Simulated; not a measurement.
# 4-layer H-GeGe-H chair (AA) in a perpendicular field

Aim: how the 4-layer H-GeGe-H chair (AA) screens a field along its normal, and what the field does to its bands. A positive field points along +c.

Program: an electronic-structure code. Level of theory: plane-wave DFT, PBE-D3(BJ), built-in PAW (set soft_1); PAW set soft_1. Results are calculated unless marked as measured.

**1. Starting point**

The cell holds 16 atoms: 8 H and 8 Ge. Its edges and angles: a = 3.960 Å, b = 3.960 Å, c = 75.380 Å, α = 90.0°, β = 90.0°, γ = 120.0°. Regions: layer 1: H-GeGe-H chair, 4 atoms (2 H and 2 Ge); layer 2: H-GeGe-H chair, 4 atoms (2 H and 2 Ge); layer 3: H-GeGe-H chair, 4 atoms (2 H and 2 Ge); layer 4: H-GeGe-H chair, 4 atoms (2 H and 2 Ge). Vacuum lies along c.

Structure file:

```cif
data_structure
_symmetry_space_group_name_H-M 'P 1'
_symmetry_Int_Tables_number 1
_cell_length_a 3.9600
_cell_length_b 3.9600
_cell_length_c 75.3800
_cell_angle_alpha 90.000
_cell_angle_beta 90.000
_cell_angle_gamma 120.000
_cell_volume 1023.71
loop_
_atom_site_label
_atom_site_type_symbol
_atom_site_fract_x
_atom_site_fract_y
_atom_site_fract_z
_atom_site_occupancy
H1 H 0.66667 0.33333 0.35288 1
Ge2 Ge 0.66667 0.33333 0.37291 1
Ge3 Ge 0.33333 0.66667 0.38352 1
H4 H 0.33333 0.66667 0.40356 1
H5 H 0.66667 0.33333 0.43407 1
Ge6 Ge 0.66667 0.33333 0.45410 1
Ge7 Ge 0.33333 0.66667 0.46471 1
H8 H 0.33333 0.66667 0.48474 1
H9 H 0.66667 0.33333 0.51526 1
Ge10 Ge 0.66667 0.33333 0.53529 1
Ge11 Ge 0.33333 0.66667 0.54590 1
H12 H 0.33333 0.66667 0.56593 1
H13 H 0.66667 0.33333 0.59644 1
Ge14 Ge 0.66667 0.33333 0.61648 1
Ge15 Ge 0.33333 0.66667 0.62709 1
H16 H 0.33333 0.66667 0.64712 1
```

**2. Relaxation**

The starting cell is a guess, so the in-plane lattice and the atoms are relaxed first, with the slab cut off from its images along the normal.

File input.yaml:

```yaml
crystal:
  lattice:
    - [3.96, 0.0, 0.0]
    - [-1.98, 3.429460599, 0.0]
    - [0.0, 0.0, 75.3800000031]
  atoms:
    - { symbol: H, position: [0.6666666667, 0.3333333333, 0.3528787477] }
    - { symbol: Ge, position: [0.6666666667, 0.3333333333, 0.3729105864] }
    - { symbol: Ge, position: [0.3333333333, 0.6666666667, 0.383523481] }
    - { symbol: H, position: [0.3333333333, 0.6666666667, 0.4035553197] }
    - { symbol: H, position: [0.6666666667, 0.3333333333, 0.4340673919] }
    - { symbol: Ge, position: [0.6666666667, 0.3333333333, 0.4540992306] }
    - { symbol: Ge, position: [0.3333333333, 0.6666666667, 0.4647121252] }
    - { symbol: H, position: [0.3333333333, 0.6666666667, 0.4847439639] }
    - { symbol: H, position: [0.6666666667, 0.3333333333, 0.5152560361] }
    - { symbol: Ge, position: [0.6666666667, 0.3333333333, 0.5352878748] }
    - { symbol: Ge, position: [0.3333333333, 0.6666666667, 0.5459007694] }
    - { symbol: H, position: [0.3333333333, 0.6666666667, 0.5659326081] }
    - { symbol: H, position: [0.6666666667, 0.3333333333, 0.5964446803] }
    - { symbol: Ge, position: [0.6666666667, 0.3333333333, 0.616476519] }
    - { symbol: Ge, position: [0.3333333333, 0.6666666667, 0.6270894136] }
    - { symbol: H, position: [0.3333333333, 0.6666666667, 0.6471212523] }
  periodic: [true, true, false]
kpoints:
  mp_grid: { grid: [12, 12, 1] }
hamiltonian:
  xc: pbe
  dispersion: d3bj
  pseudopotentials: { kind: paw, paw: { folder: soft_1 } }
scf:
  occupations: { method: fermi_dirac, width: 0.05 }
  convergence: { dr2_threshold: 1.0e-09 }
relax:
  f_tol: 0.004
  max_steps: 90
  cell: {}
output:
  write_potential: true
  write_density: true
  volumetric_format: npy
```

Command:

```
$ dft run input.yaml --threads 4 --pin off --max-ram 8192MiB --backend cpu --events-out ev --progress --plain --runs-dir out
```

Numbers of over 12 decimals in the logs are rounded to 6 here.

What it wrote:

```text
Warning: relax.cell: scf.convergence.dr2_threshold = 1e-9 eV is looser than the 1.54506908605e-10 eV advised for a relaxation that steers and ends on the stress (1e-10 eV for each atom of the cell: 16, times the square of relax.cell.stress_2d_tol = 0.05 N/m over 32.2 Å (the atoms' height at the walk's start and 5 Å past either face), 1.554e-2 GPa, over a crystal's default 0.05). What an SCF threshold leaves in a stress goes as its square root, and in the free energy as the threshold itself, and one threshold admits the most on a small cell: [figures from the program's tests cut] Set scf.convergence.dr2_threshold to 1.54506908605e-10 eV or tighter. [rest of the remark cut]
Engine: dft, x86_64-unknown-linux-gnu
Pseudopotentials: kind: paw
Pseudopotential: H, paw, valence charge 1, recommended cutoff 420 eV (normal), soft_1/H.paw
Pseudopotential: Ge, paw, valence charge 14, recommended cutoff 420 eV (normal), soft_1/Ge.paw
Functional definition: PBE
  parameter kappa = 0.804
  parameter beta = 0.066725
  exchange = pbe_x(kappa = kappa, mu = beta*pi^2/3)
  correlation = pbe_c(beta = beta)
Crystal: 16 atoms, lattice volume = 1023.710 Å³
Basis set: ecut = 420 eV, 20231 PW (Γ), exchange–correlation on 54×54×1024 points (8 copies of the dense FFT grid, shifted against one another)
Bands: 76, of which v1, the nominal top of the filled ones, is band 60 counted from 1 (59 counted from 0)
Symmetry: 12 space group operations
Space group: P-3m1 (ITA 164), of the structure as read, at distance tolerance 1.0e-4 Å
k-points: 19 of 144
Non-local potential: H, projectors of the file, l = 0: 2, l = 1: 1
Non-local potential: Ge, projectors of the file, l = 0: 2, l = 1: 2, l = 2: 3, l = 3: 1
PAW form: soft (Blöchl's): semilocal exchange-correlation on the pseudo side does not see the compensation charge
PAW one-centre angular grid: H, 110 points (default); XC on 64 Gauss nodes
PAW one-centre angular grid: Ge, 590 points (default); XC on 64 Gauss nodes
Initial density: superposition of atomic densities (neutral atoms: chi_scale 0, normalization atom)
Initial wavefunctions: pseudopotential atomic-orbital guess
Functional: x = pbe(κ = 0.804, μ = 0.219515), c = pbe(β = 0.066725)
SCF iter   1: F=—  HF=-34488.847770 eV  |F-HF|=—  |Δ(HF+E_count)|=         —  Δρ=2.97e-2  dr2=7.52e0  ethr=3.10e-3  ⟨swp⟩=10.6  Hψ=7034  notcnv=0  defer=4
preconditioner: auto → Resta (q_TF=auto, 1.909 Å⁻¹)  ε∞=1.6  [insulator: Δε(μ)=1.396 eV  Ē_g=9.810 eV  σ=0.050 eV  W_gap=1.00  n_scr=122 (ndim 8)  ℏωp=7.3 eV  f_vac=0.680  D(μ)=0.00/eV (n_scr^D=0)  ε∞_Penn≈1.6  vacuum switching on, ρ_ref=7.0e-3 e/Å³]
SCF iter   2: F=—  HF=-34487.121714 eV  |F-HF|=—  |Δ(HF+E_count)|=    1.73e0  Δρ=1.30e-2  dr2=1.56e0  ethr=3.10e-3  ⟨swp⟩=2.7  Hψ=2158  notcnv=0  defer=178
SCF iter   3: F=—  HF=-34486.721183 eV  |F-HF|=—  |Δ(HF+E_count)|=   4.01e-1  Δρ=1.37e-3  dr2=1.15e-2  ethr=1.30e-3  ⟨swp⟩=3.8  Hψ=2131  notcnv=0  defer=178
SCF iter   4: F=—  HF=-34486.719578 eV  |F-HF|=—  |Δ(HF+E_count)|=   1.61e-3  Δρ=4.32e-4  dr2=4.82e-3  ethr=9.62e-6  ⟨swp⟩=4.3  Hψ=3083  notcnv=0  defer=178
SCF iter   5: F=—  HF=-34486.720509 eV  |F-HF|=—  |Δ(HF+E_count)|=   9.31e-4  Δρ=2.58e-4  dr2=4.16e-3  ethr=4.02e-6  ⟨swp⟩=3.0  Hψ=1982  notcnv=0  defer=178
SCF iter   6: F=—  HF=-34486.719994 eV  |F-HF|=—  |Δ(HF+E_count)|=   5.15e-4  Δρ=9.39e-5  dr2=4.02e-4  ethr=3.47e-6  ⟨swp⟩=2.4  Hψ=1492  notcnv=0  defer=178
SCF iter   7: F=—  HF=-34486.719966 eV  |F-HF|=—  |Δ(HF+E_count)|=   2.79e-5  Δρ=2.44e-5  dr2=2.06e-5  ethr=3.35e-7  ⟨swp⟩=2.9  Hψ=1746  notcnv=0  defer=178
SCF iter   8: F=—  HF=-34486.719907 eV  |F-HF|=—  |Δ(HF+E_count)|=   5.88e-5  Δρ=6.74e-6  dr2=8.43e-7  ethr=1.71e-8  ⟨swp⟩=3.1  Hψ=2360  notcnv=0  defer=178
SCF iter   9: F=—  HF=-34486.720008 eV  |F-HF|=—  |Δ(HF+E_count)|=   1.01e-4  Δρ=2.75e-6  dr2=3.43e-7  ethr=7.03e-10  ⟨swp⟩=3.0  Hψ=2628  notcnv=0  defer=176
SCF iter  10: F=—  HF=-34486.720008 eV  |F-HF|=—  |Δ(HF+E_count)|=   1.65e-8  Δρ=1.03e-6  dr2=5.18e-8  ethr=2.86e-10  ⟨swp⟩=2.6  Hψ=1725  notcnv=0  defer=176
SCF iter  11: F=—  HF=-34486.720008 eV  |F-HF|=—  |Δ(HF+E_count)|=   4.75e-9  Δρ=3.80e-7  dr2=2.43e-9  ethr=4.31e-11  ⟨swp⟩=3.4  Hψ=2573  notcnv=0  defer=176
SCF iter  12: F=-34486.720008 eV  HF=-34486.720008 eV  |F-HF|=1.89e-10  |Δ(HF+E_count)|=   4.13e-9  Δρ=1.07e-7  dr2=1.30e-10  ethr=1.00e-12  ⟨swp⟩=9.4  Hψ=8378  notcnv=0
SCF 1 converged in 12 iterations: F = -34486.720008 eV  dr2 = 1.30e-10
  greatest PAW one-centre occupation: 0.998 electrons in one spin orbital (limit 2), on the Ge atom at site 13 (counted from 0), in its partial waves of l = 2
relax step   1: F+E_penalty+E_count = -34486.72000757 eV  Δ(F+E_penalty+E_count) = +0.000e0 eV  max|allowed force component| = 7.442e-1 eV/Å  Δτ_max = 0.0000 Å  P = +4.197 N/m  Ω = 1023.710 Å³  fix = [c, alpha, beta]  reactions: c +0.000 N/m  (12 SCF iters, accepted)
Crystal: 16 atoms, lattice volume = 1061.346 Å³
Basis set: ecut = 420 eV, 20831 PW (Γ), exchange–correlation on 54×54×1024 points (8 copies of the dense FFT grid, shifted against one another)
Initial density: handed on by an earlier stage of this run
Initial wavefunctions: those handed on with the density
iter 1 solved again at ethr=3.66e-4 eV; its pass at ethr=3.10e-3 eV (dr2=4.40e-1 eV) is discarded
SCF iter   1: F=—  HF=-34486.939026 eV  |F-HF|=—  |Δ(HF+E_count)|=         —  Δρ=8.58e-3  dr2=4.52e-1  ethr=3.66e-4  ⟨swp⟩=3.4  Hψ=7692  notcnv=0
preconditioner: auto → Resta (q_TF=auto, 1.897 Å⁻¹)  ε∞=1.6  [insulator: Δε(μ)=1.032 eV  Ē_g=9.289 eV  σ=0.050 eV  W_gap=1.00  n_scr=134 (ndim 8)  ℏωp=7.2 eV  f_vac=0.720  D(μ)=0.00/eV (n_scr^D=0)  ε∞_Penn≈1.6  vacuum switching on, ρ_ref=6.3e-3 e/Å³]
SCF iter   2: F=—  HF=-34486.899015 eV  |F-HF|=—  |Δ(HF+E_count)|=   4.00e-2  Δρ=3.61e-3  dr2=1.10e-1  ethr=3.66e-4  ⟨swp⟩=4.2  Hψ=3260  notcnv=0  defer=89
SCF iter   3: F=—  HF=-34486.893006 eV  |F-HF|=—  |Δ(HF+E_count)|=   6.01e-3  Δρ=2.10e-3  dr2=5.11e-2  ethr=9.16e-5  ⟨swp⟩=3.8  Hψ=2225  notcnv=0  defer=168
SCF iter   4: F=—  HF=-34486.887129 eV  |F-HF|=—  |Δ(HF+E_count)|=   5.88e-3  Δρ=1.80e-4  dr2=4.30e-4  ethr=4.26e-5  ⟨swp⟩=2.7  Hψ=1941  notcnv=0  defer=174
SCF iter   5: F=—  HF=-34486.887036 eV  |F-HF|=—  |Δ(HF+E_count)|=   9.31e-5  Δρ=7.80e-5  dr2=6.91e-5  ethr=3.58e-7  ⟨swp⟩=3.0  Hψ=2655  notcnv=0  defer=174
SCF iter   6: F=—  HF=-34486.886902 eV  |F-HF|=—  |Δ(HF+E_count)|=   1.34e-4  Δρ=2.93e-5  dr2=8.24e-6  ethr=5.76e-8  ⟨swp⟩=2.8  Hψ=2464  notcnv=0  defer=174
[...]
Basis set: ecut = 420 eV, 20987 PW (Γ), exchange–correlation on 60×60×1024 points (8 copies of the dense FFT grid, shifted against one another)
Initial wavefunctions: pseudopotential atomic-orbital guess (no wavefunctions were taken with the density)
iter 1 solved again at ethr=3.29e-7 eV; its pass at ethr=3.10e-3 eV (dr2=3.95e-4 eV) is discarded
SCF iter   1: F=—  HF=-34487.097666 eV  |F-HF|=—  |Δ(HF+E_count)|=         —  Δρ=1.39e-4  dr2=6.88e-6  ethr=3.29e-7  ⟨swp⟩=5.2  Hψ=12207  notcnv=0
preconditioner: auto → Resta (q_TF=auto, 1.895 Å⁻¹)  ε∞=1.3  [insulator: Δε(μ)=0.876 eV  Ē_g=21.979 eV  σ=0.050 eV  W_gap=1.00  n_scr=134 (ndim 8)  ℏωp=12.4 eV  f_vac=0.742  D(μ)=0.00/eV (n_scr^D=0)  ε∞_Penn≈1.3  vacuum switching on, ρ_ref=3.5e-2 e/Å³]
SCF iter   2: F=—  HF=-34487.105961 eV  |F-HF|=—  |Δ(HF+E_count)|=   8.30e-3  Δρ=7.00e-5  dr2=2.41e-6  ethr=5.73e-9  ⟨swp⟩=3.3  Hψ=3216  notcnv=0  defer=1
SCF iter   3: F=—  HF=-34487.109156 eV  |F-HF|=—  |Δ(HF+E_count)|=   3.20e-3  Δρ=2.17e-5  dr2=2.88e-6  ethr=2.01e-9  ⟨swp⟩=4.2  Hψ=3342  notcnv=0  defer=5
SCF iter   4: F=—  HF=-34487.109572 eV  |F-HF|=—  |Δ(HF+E_count)|=   4.16e-4  Δρ=6.21e-6  dr2=1.29e-7  ethr=2.01e-9  ⟨swp⟩=2.1  Hψ=1813  notcnv=0  defer=9
SCF iter   5: F=—  HF=-34487.109639 eV  |F-HF|=—  |Δ(HF+E_count)|=   6.72e-5  Δρ=8.24e-7  dr2=8.60e-9  ethr=1.07e-10  ⟨swp⟩=3.9  Hψ=3115  notcnv=0  defer=12
SCF iter   6: F=—  HF=-34487.109640 eV  |F-HF|=—  |Δ(HF+E_count)|=   1.05e-6  Δρ=3.77e-7  dr2=3.75e-9  ethr=7.17e-12  ⟨swp⟩=2.9  Hψ=2232  notcnv=0  defer=12
iter 7 met the thresholds in force, and the SCF goes on: an eigenvalue changes by 6.20 meV, over its tolerance of 1.02 meV (output.eigenvalues, Limitations)
SCF iter   7: F=-34487.109640 eV  HF=-34487.109640 eV  |F-HF|=2.02e-7  |Δ(HF+E_count)|=   7.03e-8  Δρ=1.84e-7  dr2=1.94e-10  ethr=1.00e-12  ⟨swp⟩=16.9  Hψ=10782  notcnv=0
SCF iter   8: F=-34487.109640 eV  HF=-34487.109640 eV  |F-HF|=4.66e-10  |Δ(HF+E_count)|=   2.01e-7  Δρ=4.24e-8  dr2=1.18e-11  ethr=1.00e-12  ⟨swp⟩=8.5  Hψ=7183  notcnv=0
SCF 16 converged in 8 iterations: F = -34487.109640 eV  dr2 = 1.18e-11
relax step  16: F+E_penalty+E_count = -34487.10964040 eV  Δ(F+E_penalty+E_count) = -6.196e-3 eV  max|allowed force component| = 9.865e-4 eV/Å  Δτ_max = 0.0000 Å  P = +0.039 N/m  Ω = 1069.741 Å³  fix = [c, alpha, beta]  reactions: c +0.000 N/m  stress off target by 3.88e-2 N/m on what of the cell is left free  SCF on the basis re-selected at this cell (its energy is not comparable with the rows above)  (8 SCF iters)
basis re-selected at this cell: Δ(F+E_penalty+E_count) = -6.196e-3 eV, ΔP = +0.041 N/m vs the last step (what re-selecting the basis moved, of the pressure what is left beyond the Pulay correction that the steps carried, after the strain that the cell walked since its last selection, with what the two solves' SCF thresholds leave and, on support functions, any second-order correction that the steps lacked; it is no measure of the basis error at this ecutwfc). The dense FFT grid was sized anew with the basis: this SCF ran on 30×30×512 points, the steps before it on 27×27×512, so part of this shift can come from that change (see relax.cell in the input reference). [rest of the remark cut]
WARN: The output density's exchange-correlation potential varies sharply where the density is thin. Do not read a vacuum level from v_tot or v_xc, or from such a field of the output density. On a cell that repeats whose density bears no net charge and no dipole along the vacuum's axis use v_es (v_loc + v_h of the components); under efield.dipole_correction with no amplitude use v_es + v_field, which holds any externa [...]
SCF converged after 8 iterations
an eigenvalue changed by more than its tolerance at an iteration that met the thresholds in force, so the SCF went on 1 time: the last check found none over its tolerance
Free energy (F): -34487.109640 eV
Harris-Foulkes:  -34487.109640 eV  (|F-HF|=4.66e-10)
Internal energy: -34487.109635 eV  (E = F + TS)
E sigma→0 (E₀):  -34487.109638 eV
Entropy (-TS):   -0.000005 eV (-0.000 meV/atom)
Fermi energy:    -4.417933 eV
--- Per-component energies (eV) ---
  E_band       = -2695.776024
  E_kinetic    = 844.403941
  E_local      = -1174983.670503  (includes V_loc(G=0)·N_el)
  E_nonlocal   = 1752.483665
  E_hartree    = 586324.038105
  E_xc         = -639.895347
  E_vxc        = -606.802858  (∫ρ·V_xc dr)
  E_paw        = -16118.333375  (= ΣΔE_a)
  E_vpaw       = -2350.258729  (= ΣTr[D̂ρ^β])
  E_aug_tail   = -0.007394  (compensation charges beyond the density's cutoff)
  E_ewald      = 568335.815218
  E_disp       = -1.943946  (pairwise vdW)
  E_smearing   = -0.000005  (= −TS)
  E_closure    = -0.000000  (closes the sum)
  Σ components = -34487.109640   (vs F -34487.109640, Δ=0.00e0)
--- Forces (eV/Å), atoms counted from 1 ---
  atom   1  H     -0.00000000    -0.00000000     0.00095054
  atom   2  Ge     0.00000000     0.00000000    -0.00084224
  atom   3  Ge     0.00000000    -0.00000000     0.00087556
  atom   4  H      0.00000000     0.00000000    -0.00098651
  atom   5  H     -0.00000000    -0.00000000     0.00093108
  atom   6  Ge    -0.00000000     0.00000000    -0.00087242
  atom   7  Ge     0.00000000    -0.00000000     0.00076959
  atom   8  H      0.00000000     0.00000000    -0.00092167
  atom   9  H     -0.00000000    -0.00000000     0.00092167
  atom  10  Ge    -0.00000000     0.00000000    -0.00076959
  atom  11  Ge     0.00000000    -0.00000000     0.00087242
  atom  12  H      0.00000000     0.00000000    -0.00093108
  atom  13  H     -0.00000000    -0.00000000     0.00098651
  atom  14  Ge     0.00000000     0.00000000    -0.00087556
  atom  15  Ge     0.00000000    -0.00000000     0.00084224
  atom  16  H      0.00000000     0.00000000    -0.00095054
  max |Σ_I F_I| component: 2.31e-17 eV/Å
--- 2D stress c σ (N/m, compression-positive) ---
        0.038821      -0.000000      -0.000000
        0.000000       0.038821      -0.000000
       -0.000000      -0.000000       0.000000
  P = ½ c Tr σ = 0.0388 N/m
--- Band table (eV; the first three rows and the last of 19) ---
  k-point 0: bands = [... 56 lower, -4.9139, -4.9139, -4.8952, -4.8952, -4.0193, -3.8176, -3.6474, -3.6371, ... 12 higher]
  k-point 1: bands = [... 56 lower, -5.1475, -5.1085, -5.0704, -5.0508, -3.1227, -3.0280, -2.9754, -2.9386, ... 12 higher]
  k-point 2: bands = [... 56 lower, -5.5111, -5.4702, -5.4300, -5.4086, -2.5890, -2.5309, -2.4457, -2.3465, ... 12 higher]
  k-point 18: bands = [... 56 lower, -7.8511, -7.8511, -7.5615, -7.5615, -1.4051, -1.2597, -1.2597, -0.9867, ... 12 higher]
  the weakly bound empty levels are not read free of the cell's end (no_gap_told)
--- Relaxed structure (15 steps of the walk, 14 accepted, 1 SCFs on fresh bases) ---
  F+E_penalty+E_count = -34487.10964040 eV   max|allowed force component| = 9.865e-4 eV/Å   (the final SCF, on the basis selected at the relaxed cell)
  cell:  # Å, volume = 1069.7405 Å³
    - [4.048050, 0.0, 0]
    - [-2.024025, 3.505714, 0]
    - [0, 0, 75.3800000031]
  atoms:
    - { symbol: H, position: [0.666667, 0.333333, 0.378500] }
    - { symbol: Ge, position: [0.666667, 0.333333, 0.399071] }
    - { symbol: Ge, position: [0.333333, 0.666667, 0.408822] }
    - { symbol: H, position: [0.333333, 0.666667, 0.429342] }
    - { symbol: H, position: [0.666667, 0.333333, 0.442705] }
    - { symbol: Ge, position: [0.666667, 0.333333, 0.463228] }
    - { symbol: Ge, position: [0.333333, 0.666667, 0.472907] }
    - { symbol: H, position: [0.333333, 0.666667, 0.493428] }
    - { symbol: H, position: [0.666667, 0.333333, 0.506572] }
    - { symbol: Ge, position: [0.666667, 0.333333, 0.527093] }
    - { symbol: Ge, position: [0.333333, 0.666667, 0.536772] }
    - { symbol: H, position: [0.333333, 0.666667, 0.557295] }
    - { symbol: H, position: [0.666667, 0.333333, 0.570658] }
    - { symbol: Ge, position: [0.666667, 0.333333, 0.591178] }
    - { symbol: Ge, position: [0.333333, 0.666667, 0.600929] }
    - { symbol: H, position: [0.333333, 0.666667, 0.621500] }
```

It took 3.7 min on 4 threads of Intel Xeon Platinum 8488C (Sapphire Rapids), shared host; peak memory 2.9 GiB.

Step by step:

| step | energy less that of the first step (eV) | largest force component (eV/Å) | volume (Å³) |
| --- | --- | --- | --- |
| 1 | 0.0000 | 0.7442 | 1023.71 |
| 2 | -0.1670 | 0.2232 | 1061.35 |
| 3 | -0.2065 | 0.0707 | 1069.20 |
| 4 | -0.2331 | 0.0916 | 1069.45 |
| 5 | -0.2616 | 0.0371 | 1065.44 |
| 6 | -0.2837 | 0.0178 | 1064.72 |
| 7 | -0.3009 | 0.0151 | 1065.86 |
| 8 | -0.3184 | 0.0200 | 1067.09 |
| 9 | -0.3456 | 0.0255 | 1067.43 |
| 10 | -0.3706 | 0.0247 | 1067.55 |
| 11 | -0.3812 | 0.0167 | 1068.16 |
| 12 | -0.3799 | 0.0326 | 1070.40 |
| 13 | -0.3833 | 0.0125 | 1069.98 |
| 14 | -0.3834 | 0.0123 | 1069.52 |
| 15 | -0.3834 | 0.0001 | 1069.74 |
| 16* | -0.3896 | 0.0010 | 1069.74 |

Relaxation steps marked * repeat the geometry before them on a plane-wave basis chosen anew for their cell, so energy and pressure can jump there. Relaxation step 12 was tried and not accepted.

Forces are held to the 12 operations that the run works with; a distortion that breaks them can't arise in this run.

| cell as run | before | after | change |
| --- | --- | --- | --- |
| a (Å) | 3.960 | 4.048 | +2.2 % |
| b (Å) | 3.960 | 4.048 | +2.2 % |

The atoms that moved most (Å, along periodic axes as changes of fractional coordinates times the final cell, across vacuum about the mean position):

| atom | dx | dy | dz | length |
| --- | --- | --- | --- | --- |
| Ge2 | 0.000 | 0.000 | 1.972 | 1.972 |
| Ge15 | 0.000 | 0.000 | -1.972 | 1.972 |
| H4 | 0.000 | 0.000 | 1.944 | 1.944 |
| H13 | 0.000 | 0.000 | -1.944 | 1.944 |
| H16 | 0.000 | 0.000 | -1.931 | 1.931 |
| H1 | 0.000 | 0.000 | 1.931 | 1.931 |
| Ge14 | 0.000 | 0.000 | -1.907 | 1.907 |
| Ge3 | 0.000 | 0.000 | 1.907 | 1.907 |

The relaxed structure:

```cif
data_structure
_symmetry_space_group_name_H-M 'P 1'
_symmetry_Int_Tables_number 1
_cell_length_a 4.0480
_cell_length_b 4.0480
_cell_length_c 75.3800
_cell_angle_alpha 90.000
_cell_angle_beta 90.000
_cell_angle_gamma 120.000
_cell_volume 1069.74
loop_
_atom_site_label
_atom_site_type_symbol
_atom_site_fract_x
_atom_site_fract_y
_atom_site_fract_z
_atom_site_occupancy
H1 H 0.66667 0.33333 0.37850 1
Ge2 Ge 0.66667 0.33333 0.39907 1
Ge3 Ge 0.33333 0.66667 0.40882 1
H4 H 0.33333 0.66667 0.42934 1
H5 H 0.66667 0.33333 0.44270 1
Ge6 Ge 0.66667 0.33333 0.46323 1
Ge7 Ge 0.33333 0.66667 0.47291 1
H8 H 0.33333 0.66667 0.49343 1
H9 H 0.66667 0.33333 0.50657 1
Ge10 Ge 0.66667 0.33333 0.52709 1
Ge11 Ge 0.33333 0.66667 0.53677 1
H12 H 0.33333 0.66667 0.55730 1
H13 H 0.66667 0.33333 0.57066 1
Ge14 Ge 0.66667 0.33333 0.59118 1
Ge15 Ge 0.33333 0.66667 0.60093 1
H16 H 0.33333 0.66667 0.62150 1
```

The lattice constant a goes from 3.960 to 4.048 Å.

[end of part 1 of 3]

[Logs are printed without paths, hosts, clocks, repeated set-up lines and the standing remarks that a program may print on its own settings, such as how far it seeks lower states.]

[Hosts, paths, dates, database ids (printed as entryN), source tags and the programs' standing remarks are cut or masked in the printed files.]

[Maps of the electrostatic potential energy from the program leave out the sawtooth potential of an applied field or a dipole correction, so their vacuum need not be flat; planar profiles and work functions include it.]
